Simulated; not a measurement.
## Band gap of ZrSeS (1T monolayer (Janus)) from density functionals to GW

What gap does each level of theory give for ZrSeS (1T monolayer (Janus)), and in what time?

Calculated with an electronic-structure code; density functionals, hybrids and G0W0, plane waves, PAW.

**1. The structure**

The cell holds 3 atoms: 1 Zr, 1 S and 1 Se. Cell: a = 3.748 Å, b = 3.748 Å, c = 29.200 Å, α = 90.0°, β = 90.0°, γ = 120.0°. Vacuum lies along c.

The structure was relaxed with PBE. The runs that relaxed it are not among those shown. The Coulomb interaction is cut off across the vacuum.

The logs state that the PAW files were generated under PBE.

**2. PBE on the 6×6×1 mesh**

Levels along a band path and on the mesh show where this functional puts the band edges.

This step: DFT, PBE, plane waves, PAW; PAW set soft_1.

input.yaml reads:

```yaml
crystal:
  lattice:
    - [3.7477856942, 0.0, 0.0]
    - [-1.8738928471, 3.2456776191, 0.0]
    - [0.0, 0.0, 29.2]
  atoms:
    - { symbol: Zr, position: [0.0, 0.0, 0.504270718] }
    - { symbol: S, position: [0.3333333333, 0.6666666667, 0.551681759] }
    - { symbol: Se, position: [0.6666666667, 0.3333333333, 0.448318241] }
  periodic: [true, true, false]
kpoints:
  mp_grid: { grid: [6, 6, 1] }
  band_path:
    path:
      - [0, 0, 0]
      - [0.5, 0, 0]
      - [0.3333333333333, 0.3333333333333, 0]
      - [0, 0, 0]
    npoints: 10
hamiltonian:
  xc: pbe
  pseudopotentials: { kind: paw, paw: { folder: soft_1 } }
scf:
  occupations: { method: fermi_dirac, width: 0.02 }
  n_extra_bands: 5
output:
  eigenvalues: true
  write_density: true
  write_potential: true
  elf: true
  volumetric_format: npy
```

Command:

```bash
$ dft run input.yaml --threads 4 --pin off --max-ram 17510MiB --backend cpu --events-out ev --progress --plain --runs-dir out
```

Numbers of over 12 decimals in the logs are rounded to 6 here.

Output:

```text
scf.n_extra_bands = 5 over 17 filled bands (N_el = 34.0): the run solves 22 bands
Engine: dft, aarch64-unknown-linux-gnu
Pseudopotentials: kind: paw
Pseudopotential: Zr, paw, valence charge 12, recommended cutoff 420 eV (normal), soft_1/Zr.paw
Pseudopotential: S, paw, valence charge 6, recommended cutoff 420 eV (normal), soft_1/S.paw
Pseudopotential: Se, paw, valence charge 16, recommended cutoff 420 eV (normal), soft_1/Se.paw
Functional definition: PBE
  parameter kappa = 0.804
  parameter beta = 0.066725
  exchange = pbe_x(kappa = kappa, mu = beta*pi^2/3)
  correlation = pbe_c(beta = beta)
Crystal: 3 atoms, lattice volume = 355.192 Å³
Basis set: ecut = 420 eV, 6973 PW (Γ)
Bands: 22, of which v1, the nominal top of the filled ones, is band 17 counted from 1 (16 counted from 0)
Symmetry: 6 space group operations
Space group: P3m1 (ITA 156), of the structure as read, at distance tolerance 7.1e-5 Å
k-points: 7 of 36 (time reversal used)
Non-local potential: Zr, projectors of the file, l = 0: 3, l = 1: 2, l = 2: 2, l = 3: 1
Non-local potential: S, projectors of the file, l = 0: 2, l = 1: 2, l = 2: 1
Non-local potential: Se, projectors of the file, l = 0: 2, l = 1: 2, l = 2: 3, l = 3: 1
PAW form: soft (Blöchl's): semilocal exchange-correlation on the pseudo side does not see the compensation charge
PAW one-centre angular grid: Zr, 590 points (default); XC on 64 Gauss nodes
PAW one-centre angular grid: S, 110 points (default); XC on 64 Gauss nodes
PAW one-centre angular grid: Se, 590 points (default); XC on 64 Gauss nodes
Initial density: superposition of atomic densities (neutral atoms: chi_scale 0, normalization atom)
Initial wavefunctions: pseudopotential atomic-orbital guess
Functional: x = pbe(κ = 0.804, μ = 0.219515), c = pbe(β = 0.066725)
SCF iter   1: F=—  HF=-10560.059880 eV  |F-HF|=—  |Δ(HF+E_count)|=         —  Δρ=2.04e-2  dr2=2.42e0  ethr=3.10e-3  ⟨swp⟩=14.9  Hψ=1254  notcnv=0
preconditioner: auto → none  [insulator: Δε(μ)=1.456 eV  Ē_g=8.638 eV  σ=0.020 eV  W_gap=1.00  n_scr=16 (ndim 8)  ℏωp=7.9 eV  f_vac=0.759  D(μ)=0.00/eV (n_scr^D=0)  ε∞_Penn≈1.8]
SCF iter   2: F=—  HF=-10559.558216 eV  |F-HF|=—  |Δ(HF+E_count)|=   5.02e-1  Δρ=1.19e-2  dr2=1.05e0  ethr=3.10e-3  ⟨swp⟩=4.3  Hψ=399  notcnv=0  defer=7
SCF iter   3: F=—  HF=-10559.439757 eV  |F-HF|=—  |Δ(HF+E_count)|=   1.18e-1  Δρ=6.58e-3  dr2=3.70e-1  ethr=3.08e-3  ⟨swp⟩=3.9  Hψ=309  notcnv=0  defer=7
SCF iter   4: F=—  HF=-10559.383731 eV  |F-HF|=—  |Δ(HF+E_count)|=   5.60e-2  Δρ=3.26e-3  dr2=3.96e-2  ethr=1.09e-3  ⟨swp⟩=2.7  Hψ=272  notcnv=0  defer=7
SCF iter   5: F=—  HF=-10559.395223 eV  |F-HF|=—  |Δ(HF+E_count)|=   1.15e-2  Δρ=1.96e-3  dr2=1.50e-1  ethr=1.16e-4  ⟨swp⟩=4.6  Hψ=321  notcnv=0  defer=7  recentre
SCF iter   6: F=—  HF=-10559.380217 eV  |F-HF|=—  |Δ(HF+E_count)|=   1.50e-2  Δρ=4.26e-4  dr2=1.71e-3  ethr=1.16e-4  ⟨swp⟩=4.4  Hψ=296  notcnv=0  defer=5
SCF iter   7: F=—  HF=-10559.380084 eV  |F-HF|=—  |Δ(HF+E_count)|=   1.33e-4  Δρ=1.73e-4  dr2=5.81e-5  ethr=5.02e-6  ⟨swp⟩=2.9  Hψ=306  notcnv=0  defer=5
SCF iter   8: F=—  HF=-10559.380081 eV  |F-HF|=—  |Δ(HF+E_count)|=   3.08e-6  Δρ=4.07e-5  dr2=8.98e-6  ethr=1.71e-7  ⟨swp⟩=3.1  Hψ=329  notcnv=0  defer=5
SCF iter   9: F=—  HF=-10559.380080 eV  |F-HF|=—  |Δ(HF+E_count)|=   7.37e-7  Δρ=1.72e-5  dr2=7.29e-7  ethr=2.64e-8  ⟨swp⟩=2.7  Hψ=297  notcnv=0  defer=5
SCF iter  10: F=—  HF=-10559.380080 eV  |F-HF|=—  |Δ(HF+E_count)|=   1.62e-7  Δρ=4.92e-6  dr2=1.23e-7  ethr=2.15e-9  ⟨swp⟩=2.9  Hψ=258  notcnv=0  defer=5
SCF iter  11: F=-10559.380080 eV  HF=-10559.380080 eV  |F-HF|=2.85e-9  |Δ(HF+E_count)|=   1.70e-8  Δρ=9.75e-7  dr2=4.17e-9  ethr=2.94e-10  ⟨swp⟩=12.1  Hψ=558  notcnv=0
SCF 1 converged in 11 iterations: F = -10559.380080 eV  dr2 = 4.17e-9
[...]
NSCF: frozen V_eff on 31 k-points
WARN: The output density's exchange-correlation potential varies sharply where the density is thin. Do not read a vacuum level from v_tot or v_xc, or from such a field of the output density. On a cell that repeats whose density bears no net charge and no dipole along the vacuum's axis use v_es (v_loc + v_h of the components); under efield.dipole_correction with no amplitude use v_es + v_field, which holds any externa [...]
SCF converged after 11 iterations
Free energy (F): -10559.380080 eV
Harris-Foulkes:  -10559.380080 eV  (|F-HF|=2.85e-9)
Internal energy: -10559.380080 eV  (E = F + TS)
E sigma→0 (E₀):  -10559.380080 eV
Fermi energy:    -5.507217 eV
--- Per-component energies (eV) ---
  E_band       = -1004.111914
  E_kinetic    = 531.020760
  E_local      = -53956.686375  (includes V_loc(G=0)·N_el)
  E_nonlocal   = -247.393803
  E_hartree    = 26658.243344
  E_xc         = -329.138315
  E_vxc        = -356.273068  (∫ρ·V_xc dr)
  E_paw        = -5701.804243  (= ΣΔE_a)
  E_vpaw       = -291.262016  (= ΣTr[D̂ρ^β])
  E_aug_tail   = -0.000397  (compensation charges beyond the density's cutoff)
  E_ewald      = 22486.378948
  E_smearing   = -0.000000  (= −TS)
  E_closure    = 0.000000  (closes the sum)
  Σ components = -10559.380080   (vs F -10559.380080, Δ=0.00e0)
--- Band table (eV; the first three rows and the last of 7) ---
  k-point 0: bands = [... 13 lower, -8.7207, -6.9662, -5.8785, -5.8785, -4.6225, -4.6225, -3.8056, -1.1455, ... 1 higher]
  k-point 1: bands = [... 13 lower, -8.6011, -7.3964, -6.5519, -6.4863, -4.6144, -3.8893, -3.4082, -1.9624, ... 1 higher]
  k-point 2: bands = [... 13 lower, -8.5029, -8.4834, -6.9307, -6.8858, -4.9730, -3.2602, -2.9948, -1.3138, ... 1 higher]
  k-point 6: bands = [... 13 lower, -9.1498, -8.0212, -7.8175, -7.7504, -3.9255, -3.3941, -3.1123, -1.3284, ... 1 higher]
```

Elapsed: 5.2 s, on 4 threads of Arm Neoverse V1, shared host; peak memory 0.58 GiB; 19 s of CPU time.

This step gave:

```
filled bands                    : 17
gap                             : 0.7507 eV
valence top at                  : Γ
conduction bottom at            : M
least direct gap                : 1.256 eV
cell height                     : 29.20 Å
thickness between outer atoms   : 3.018 Å
ionisation potential (top face) : 5.852 eV
electron affinity (top face)    : 5.101 eV
```

Over mesh and path the gap is 0.751 eV, from k = Γ to k = (0.500, 0.000, 0.000). The least direct gap found is 1.256 eV, at k = Γ. The program's warnings for this run: xc potential rough in thin density.

**3. PBE+SOC on the 9×9×1 mesh**

This run has two-component orbitals with spin-orbit coupling.

This step: DFT, PBE with spin-orbit coupling, plane waves, PAW; PAW set soft_1.

input.yaml, as its differences from that of step 2:

```diff
@@ -11,3 +11,3 @@
 kpoints:
-  mp_grid: { grid: [6, 6, 1] }
+  mp_grid: { grid: [9, 9, 1] }
   band_path:
@@ -21,6 +21,9 @@
   xc: pbe
-  pseudopotentials: { kind: paw, paw: { folder: soft_1 } }
+  pseudopotentials: { kind: paw_fr, paw: { folder: soft_1 } }
 scf:
   occupations: { method: fermi_dirac, width: 0.02 }
-  n_extra_bands: 5
+  n_extra_bands: 10
+magnetization:
+  noncollinear: true
+  spin_orbit: true
 output:
```

Output:

```text
[...]
non-collinear run that drives no moment, with spin-orbit: no starting moment large enough to seed its density (crystal.atoms[].spin), no starting occupations that ask for one, no magnetisation constraint and no magnetic field, so the semilocal B_xc is pinned to zero
Crystal: 3 atoms, lattice volume = 355.192 Å³
Basis set: ecut = 420 eV, 6973 PW (Γ)
Bands: 44, of which v1, the nominal top of the filled ones, is band 34 counted from 1 (33 counted from 0)
Symmetry: 6 space group operations + 6 with time reversal
[...]
k-points: 12 of 81 (time reversal used)
Projection manifold: j_resolved (fully-relativistic pseudo-atomic orbitals)
[...]
Magnetization: |M| = 0.0000 μB,  M = (+0.0000, +0.0000, +0.0000) μB
Absolute magnetization: 0.0000 μB (∫|m|)
  site 0: m = (+0.0000, +0.0000, +0.0000) μB, |m| = 0.0000 μB  (R = 1.06 Å)
  site 1: m = (+0.0000, +0.0000, +0.0000) μB, |m| = 0.0000 μB  (R = 1.06 Å)
  site 2: m = (+0.0000, +0.0000, +0.0000) μB, |m| = 0.0000 μB  (R = 1.12 Å)
Free energy (F): -10560.419390 eV
[...]
Internal energy: -10560.419390 eV  (E = F + TS)
E sigma→0 (E₀):  -10560.419390 eV
Fermi energy:    -5.453359 eV
[...]
--- Band table (eV; the first three rows and the last of 12) ---
  k-point 0: bands = [... 30 lower, -5.9839, -5.9839, -5.7696, -5.7696, -4.6168, -4.6168, -4.6116, -4.6116, ... 6 higher]
  k-point 1: bands = [... 30 lower, -6.7214, -6.5040, -6.2233, -6.2005, -4.5401, -4.5345, -4.1970, -4.1964, ... 6 higher]
  k-point 2: bands = [... 30 lower, -6.7727, -6.7038, -6.5240, -6.4865, -4.7330, -4.7218, -3.6134, -3.6085, ... 6 higher]
  k-point 11: bands = [... 30 lower, -7.8917, -7.8062, -7.7400, -7.7002, -3.9200, -3.9130, -3.4234, -3.3491, ... 6 higher]
  ° read free of the cell's end (the report's vacuum.weakly_bound_levels)
[key lines of the parts left out:]
SCF converged after 11 iterations
```

Elapsed: 42 s, on 4 threads; peak memory 1.6 GiB; 2.7 min of CPU time.

Numbers from this step:

```yaml
filled_bands: 34
gap: 0.6490 eV
valence_top_at: Γ
conduction_bottom_at: M
least_direct_gap: 1.153 eV
cell_height: 29.20 Å
thickness_between_outer_atoms: 3.018 Å
ionisation_potential_top_face: 5.748 eV
electron_affinity_top_face: 5.099 eV
```

Over mesh and path the gap is 0.649 eV, from k = Γ to k = (0.500, 0.000, 0.000). The least direct gap found is 1.153 eV, at k = Γ. PBE+SOC against PBE: 0.649 − 0.751 = −0.102 eV. The runs also differ in mesh (6×6×1 and 9×9×1), so how much of this comes from spin-orbit coupling alone is not known. The program's warnings for this run: xc potential rough in thin density.

**4. r2SCAN on the 9×9×1 mesh**

r2SCAN is a meta-GGA: it depends on the kinetic-energy density as well as on the density and its gradient.

This step: DFT, r2SCAN, plane waves, PAW; PAW set soft_1.

input.yaml, the sections that differ from step 3:

```yaml
kpoints:
  mp_grid: { grid: [9, 9, 1] }
  band_path:
    path: [[0.0, 0.0, 0.0], [0.5, 0.0, 0.0], [0.3333333333, 0.3333333333, 0.0]]
    npoints: 1
hamiltonian:
  xc: r2scan
  pseudopotentials: { kind: paw, paw: { folder: soft_1 } }
scf:
  occupations: { method: fixed }
  n_extra_bands: 5
# crystal, output: as in step 3
# magnetization: removed
```

Output:

```text
[...]
Crystal: 3 atoms, lattice volume = 355.192 Å³
Basis set: ecut = 500 eV, 8987 PW (Γ), exchange–correlation on 120×120×864 points (64 copies of the dense FFT grid, shifted against one another)
Bands: 22, of which v1, the nominal top of the filled ones, is band 17 counted from 1 (16 counted from 0)
Symmetry: 6 space group operations
[...]
k-points: 12 of 81 (time reversal used)
[...]
--- Band table (eV; the first three rows and the last of 12) ---
  k-point 0: bands = [... 13 lower, -9.1657, -7.3015, -6.2104, -6.2104, -4.6360, -4.6360, -3.7431, -1.1479, ... 1 higher]
  k-point 1: bands = [... 13 lower, -9.1073, -7.1724, -6.8992, -6.5480, -4.5545, -4.2270, -3.5475, -1.6737, ... 1 higher]
  k-point 2: bands = [... 13 lower, -8.9935, -8.3358, -7.0102, -6.8786, -4.7294, -3.6119, -3.2140, -1.8943, ... 1 higher]
  k-point 11: bands = [... 13 lower, -9.5135, -8.4195, -8.1896, -8.1134, -3.8898, -3.3731, -3.0710, -1.3245, ... 1 higher]
[key lines of the parts left out:]
SCF converged after 11 iterations
Free energy (F): -10584.009967 eV
Fermi energy:    -6.210432 eV
```

It took 11 s on 4 threads; peak memory 1.2 GiB.

Numbers from this step:

| Quantity | Value |
| --- | --- |
| gap | 1.070 eV |
| valence top at | Γ |
| conduction bottom at | M |
| least direct gap | 1.574 eV |
| ionisation potential (top face) | 6.153 eV |
| electron affinity (top face) | 5.083 eV |

Over mesh and listed points the gap is 1.070 eV, from k = Γ to k = (0.500, 0.000, 0.000). The least direct gap found is 1.574 eV, at k = Γ. On the 9×9×1 mesh alone the same run gives 1.091 eV, so that mesh misses an edge of r2SCAN: 1.091 − 1.070 = +0.021 eV. r2SCAN against PBE: 1.070 − 0.751 = +0.319 eV. The runs also differ in mesh (6×6×1 and 9×9×1) and plane-wave cutoff (420 eV and 500 eV), so how much of this comes from the functional alone is not known. The program's warnings for this run: xc potential rough in thin density.

**5. HSE06 on the 6×6×1 mesh**

HSE06 mixes in a quarter of exact exchange at short range.

This step: DFT, HSE06, plane waves, PAW; PAW set soft_1.

input.yaml, as its differences from that of step 4:

```diff
@@ -11,3 +11,3 @@
 kpoints:
-  mp_grid: { grid: [9, 9, 1] }
+  mp_grid: { grid: [6, 6, 1] }
   band_path:
@@ -16,3 +16,3 @@
 hamiltonian:
-  xc: r2scan
+  xc: hse06
   pseudopotentials: { kind: paw, paw: { folder: soft_1 } }
@@ -21,2 +21,3 @@
   n_extra_bands: 5
+  convergence: { dr2_threshold: 1.0e-10 }
 output:
```

Output:

```text
[...]
davidson cushion auto → on  (no smearing: the cushion is to keep the highest requested band from converging to the state above it; pin scf.eigensolver.cushion to override)
Crystal: 3 atoms, lattice volume = 355.192 Å³
Basis set: ecut = 420 eV, 6973 PW (Γ)
Bands: 22, of which v1, the nominal top of the filled ones, is band 17 counted from 1 (16 counted from 0)
Symmetry: 6 space group operations
[...]
k-points: 7 of 36 (time reversal used)
[...]
k-point 0: bands = [... 13 lower, -9.6470, -7.6317, -6.4461, -6.4461, -4.3845, -4.3845, -3.4655, -0.8126, ... 1 higher]
  k-point 1: bands = [... 13 lower, -9.5240, -8.0764, -7.1944, -7.0682, -4.3987, -3.6041, -3.0532, -1.6888, ... 1 higher]
  k-point 2: bands = [... 13 lower, -9.4221, -9.3275, -7.6269, -7.5614, -4.7993, -2.8611, -2.5801, -0.9742, ... 1 higher]
  k-point 6: bands = [... 13 lower, -10.0703, -8.8597, -8.6020, -8.5822, -3.5899, -3.0406, -2.7071, -1.0044, ... 1 higher]
  the weakly bound empty levels are not read free of the cell's end (exact_exchange)
[key lines of the parts left out:]
Free energy (F): -10564.008618 eV
Fermi energy:    -6.446071 eV
```

Wall time 87 s (4 threads); peak memory 5 GiB.

Numbers from this step:

```
gap                             : 1.468 eV
valence top at                  : Γ
conduction bottom at            : M
least direct gap                : 2.062 eV
ionisation potential (top face) : 6.392 eV
electron affinity (top face)    : 4.924 eV
exact-exchange fraction         : 0.25
```

Over mesh and listed points the gap is 1.468 eV, from k = Γ to k = (0.500, 0.000, 0.000). The least direct gap found is 2.062 eV, at k = Γ. HSE06 against PBE: 1.468 − 0.751 = +0.717 eV, with the same mesh, files and cutoff, and both edges at the same k points. The program's warnings for this run: xc potential rough in thin density.

**6. PBE0 on the 6×6×1 mesh**

PBE0 mixes in a quarter of exact exchange at all distances.

This step: DFT, PBE0, plane waves, PAW; PAW set soft_1.

input.yaml, as its differences from that of step 5:

```diff
@@ -16,3 +16,3 @@
 hamiltonian:
-  xc: hse06
+  xc: pbe0
   pseudopotentials: { kind: paw, paw: { folder: soft_1 } }
@@ -21,8 +21,3 @@
   n_extra_bands: 5
-  convergence: { dr2_threshold: 1.0e-10 }
 output:
   eigenvalues: true
-  write_density: true
-  write_potential: true
-  elf: true
-  volumetric_format: npy
```

Output:

```text
[...]
Crystal: 3 atoms, lattice volume = 355.192 Å³
Basis set: ecut = 420 eV, 6973 PW (Γ)
Bands: 22, of which v1, the nominal top of the filled ones, is band 17 counted from 1 (16 counted from 0)
Symmetry: 6 space group operations
[...]
k-points: 7 of 36 (time reversal used)
[...]
k-point 0: bands = [... 13 lower, -10.0544, -8.0081, -6.7728, -6.7728, -4.0523, -4.0523, -3.1089, -0.5252, ... 1 higher]
  k-point 1: bands = [... 13 lower, -9.9279, -8.4495, -7.5589, -7.4134, -4.0592, -3.2485, -2.6876, -1.3434, ... 1 higher]
  k-point 2: bands = [... 13 lower, -9.8253, -9.7315, -7.9985, -7.9216, -4.4619, -2.4940, -2.2111, -0.6170, ... 1 higher]
  k-point 6: bands = [... 13 lower, -10.4850, -9.2541, -8.9916, -8.9745, -3.2330, -2.6709, -2.3339, -0.6408, ... 1 higher]
  the weakly bound empty levels are not read free of the cell's end (exact_exchange)
[key lines of the parts left out:]
Free energy (F): -10563.848765 eV
Fermi energy:    -6.772795 eV
```

Run time: 87 s. Hardware: 4 threads; peak memory 5.1 GiB; 5.3 min of CPU time.

This step gave:

```
gap                             : 2.130 eV
valence top at                  : Γ
conduction bottom at            : M
least direct gap                : 2.720 eV
ionisation potential (top face) : 6.718 eV
electron affinity (top face)    : 4.588 eV
exact-exchange fraction         : 0.25
```

Over mesh and listed points the gap is 2.130 eV, from k = Γ to k = (0.500, 0.000, 0.000). The least direct gap found is 2.720 eV, at k = Γ. PBE0 against HSE06: 2.130 − 1.468 = +0.662 eV, with the same mesh, files and cutoff, and both edges at the same k points.

**7. G0W0@PBE, 6×6×1 mesh, 688 empty bands, screening to 90 eV, PAW set soft_1 files**

G0W0 replaces the xc potential by a self-energy built once from the orbitals of the start. Levels are corrected in the window of bands that the input names, at points of the mesh.

This step: G0W0 on PBE, plane waves, PAW; PAW set soft_1.

input.yaml, as its differences from that of step 6:

```diff
@@ -12,7 +12,4 @@
   mp_grid: { grid: [6, 6, 1] }
-  band_path:
-    path: [[0.0, 0.0, 0.0], [0.5, 0.0, 0.0], [0.3333333333, 0.3333333333, 0.0]]
-    npoints: 1
 hamiltonian:
-  xc: pbe0
+  xc: pbe
   pseudopotentials: { kind: paw, paw: { folder: soft_1 } }
@@ -20,4 +17,8 @@
   occupations: { method: fixed }
-  n_extra_bands: 5
-output:
-  eigenvalues: true
+  convergence: { dr2_threshold: 1.0e-10 }
+gw:
+  n_empty_bands: 688
+  ecut_chi: 90.0
+  qp_bands: [v2, c2]
+  qp_kpoints: band_edges
+  screening: { model: contour_deformation }
```

Output:

```text
[...]
Crystal: 3 atoms, lattice volume = 355.192 Å³
Basis set: ecut = 420 eV, 6973 PW (Γ)
Bands: 21, of which v1, the nominal top of the filled ones, is band 17 counted from 1 (16 counted from 0)
Symmetry: 6 space group operations
[...]
k-points: 7 of 36 (time reversal used)
[...]
1    19     -3.8893   -10.9638    -4.8999   -16.4309  0.6683    -3.2986    -3.3220  root
[...]
6    16     -7.8175   -17.4679     2.2778   -14.7131  0.6451    -8.3160    -8.2946  root
     6    17     -7.7504   -17.3695     2.5709   -14.2248  0.6576    -8.3509    -8.3242  root
     6    18     -3.9255    -9.9378    -5.3979   -15.9409  0.6745    -3.2908    -3.3202  root
     6    19     -3.3941   -10.7285    -5.2705   -16.5864  0.6576    -2.7805    -2.8066  root
[key lines of the parts left out:]
SCF converged after 13 iterations
Free energy (F): -10559.380080 eV
Fermi energy:    -5.878483 eV
```

Wall time 11 min (4 threads); peak memory 8.4 GiB.

Numbers from this step:

- bands summed: 705
- plane waves in the screening matrix: 651
- G0W0 gap over the corrected points: 1.723 eV
- k of the valence top: 0, 0, 0
- k of the conduction bottom: 0, -0.5, 0
- starting gap on the mesh: 0.7507 eV
- Z at the valence top: 0.6963
- Z at the conduction bottom: 0.6941
- least direct G0W0 gap over the corrected points: 2.337 eV

Over 5 of 7 irreducible mesh points the G0W0 gap is 1.723 eV, from k = Γ to k = (0.000, -0.500, 0.000). The PBE gap of this run on the mesh is 0.751 eV. The two states that bound the G0W0 gap lie that far apart at the start, so the correction of the gap is 1.723 − 0.751 = +0.972 eV.

(Continued in part 2 of 2.)

[Paths, hosts, dates, memory and timing lines, banners, echoed tables and standing remarks are left out of the program output.]

[Logs are printed without paths, hosts, clocks, repeated set-up lines and the standing remarks that a program may print on its own settings, such as how far it seeks lower states.]

[Runs of the session that timed out or met a known fault of the program may be left out.]

[Cells called generated may have been cut or substituted from an entry of the Crystallography Open Database or the Materials Project.]

[Hosts, paths, dates, database ids (printed as entryN), source tags and the programs' standing remarks are cut or masked in the printed files.]
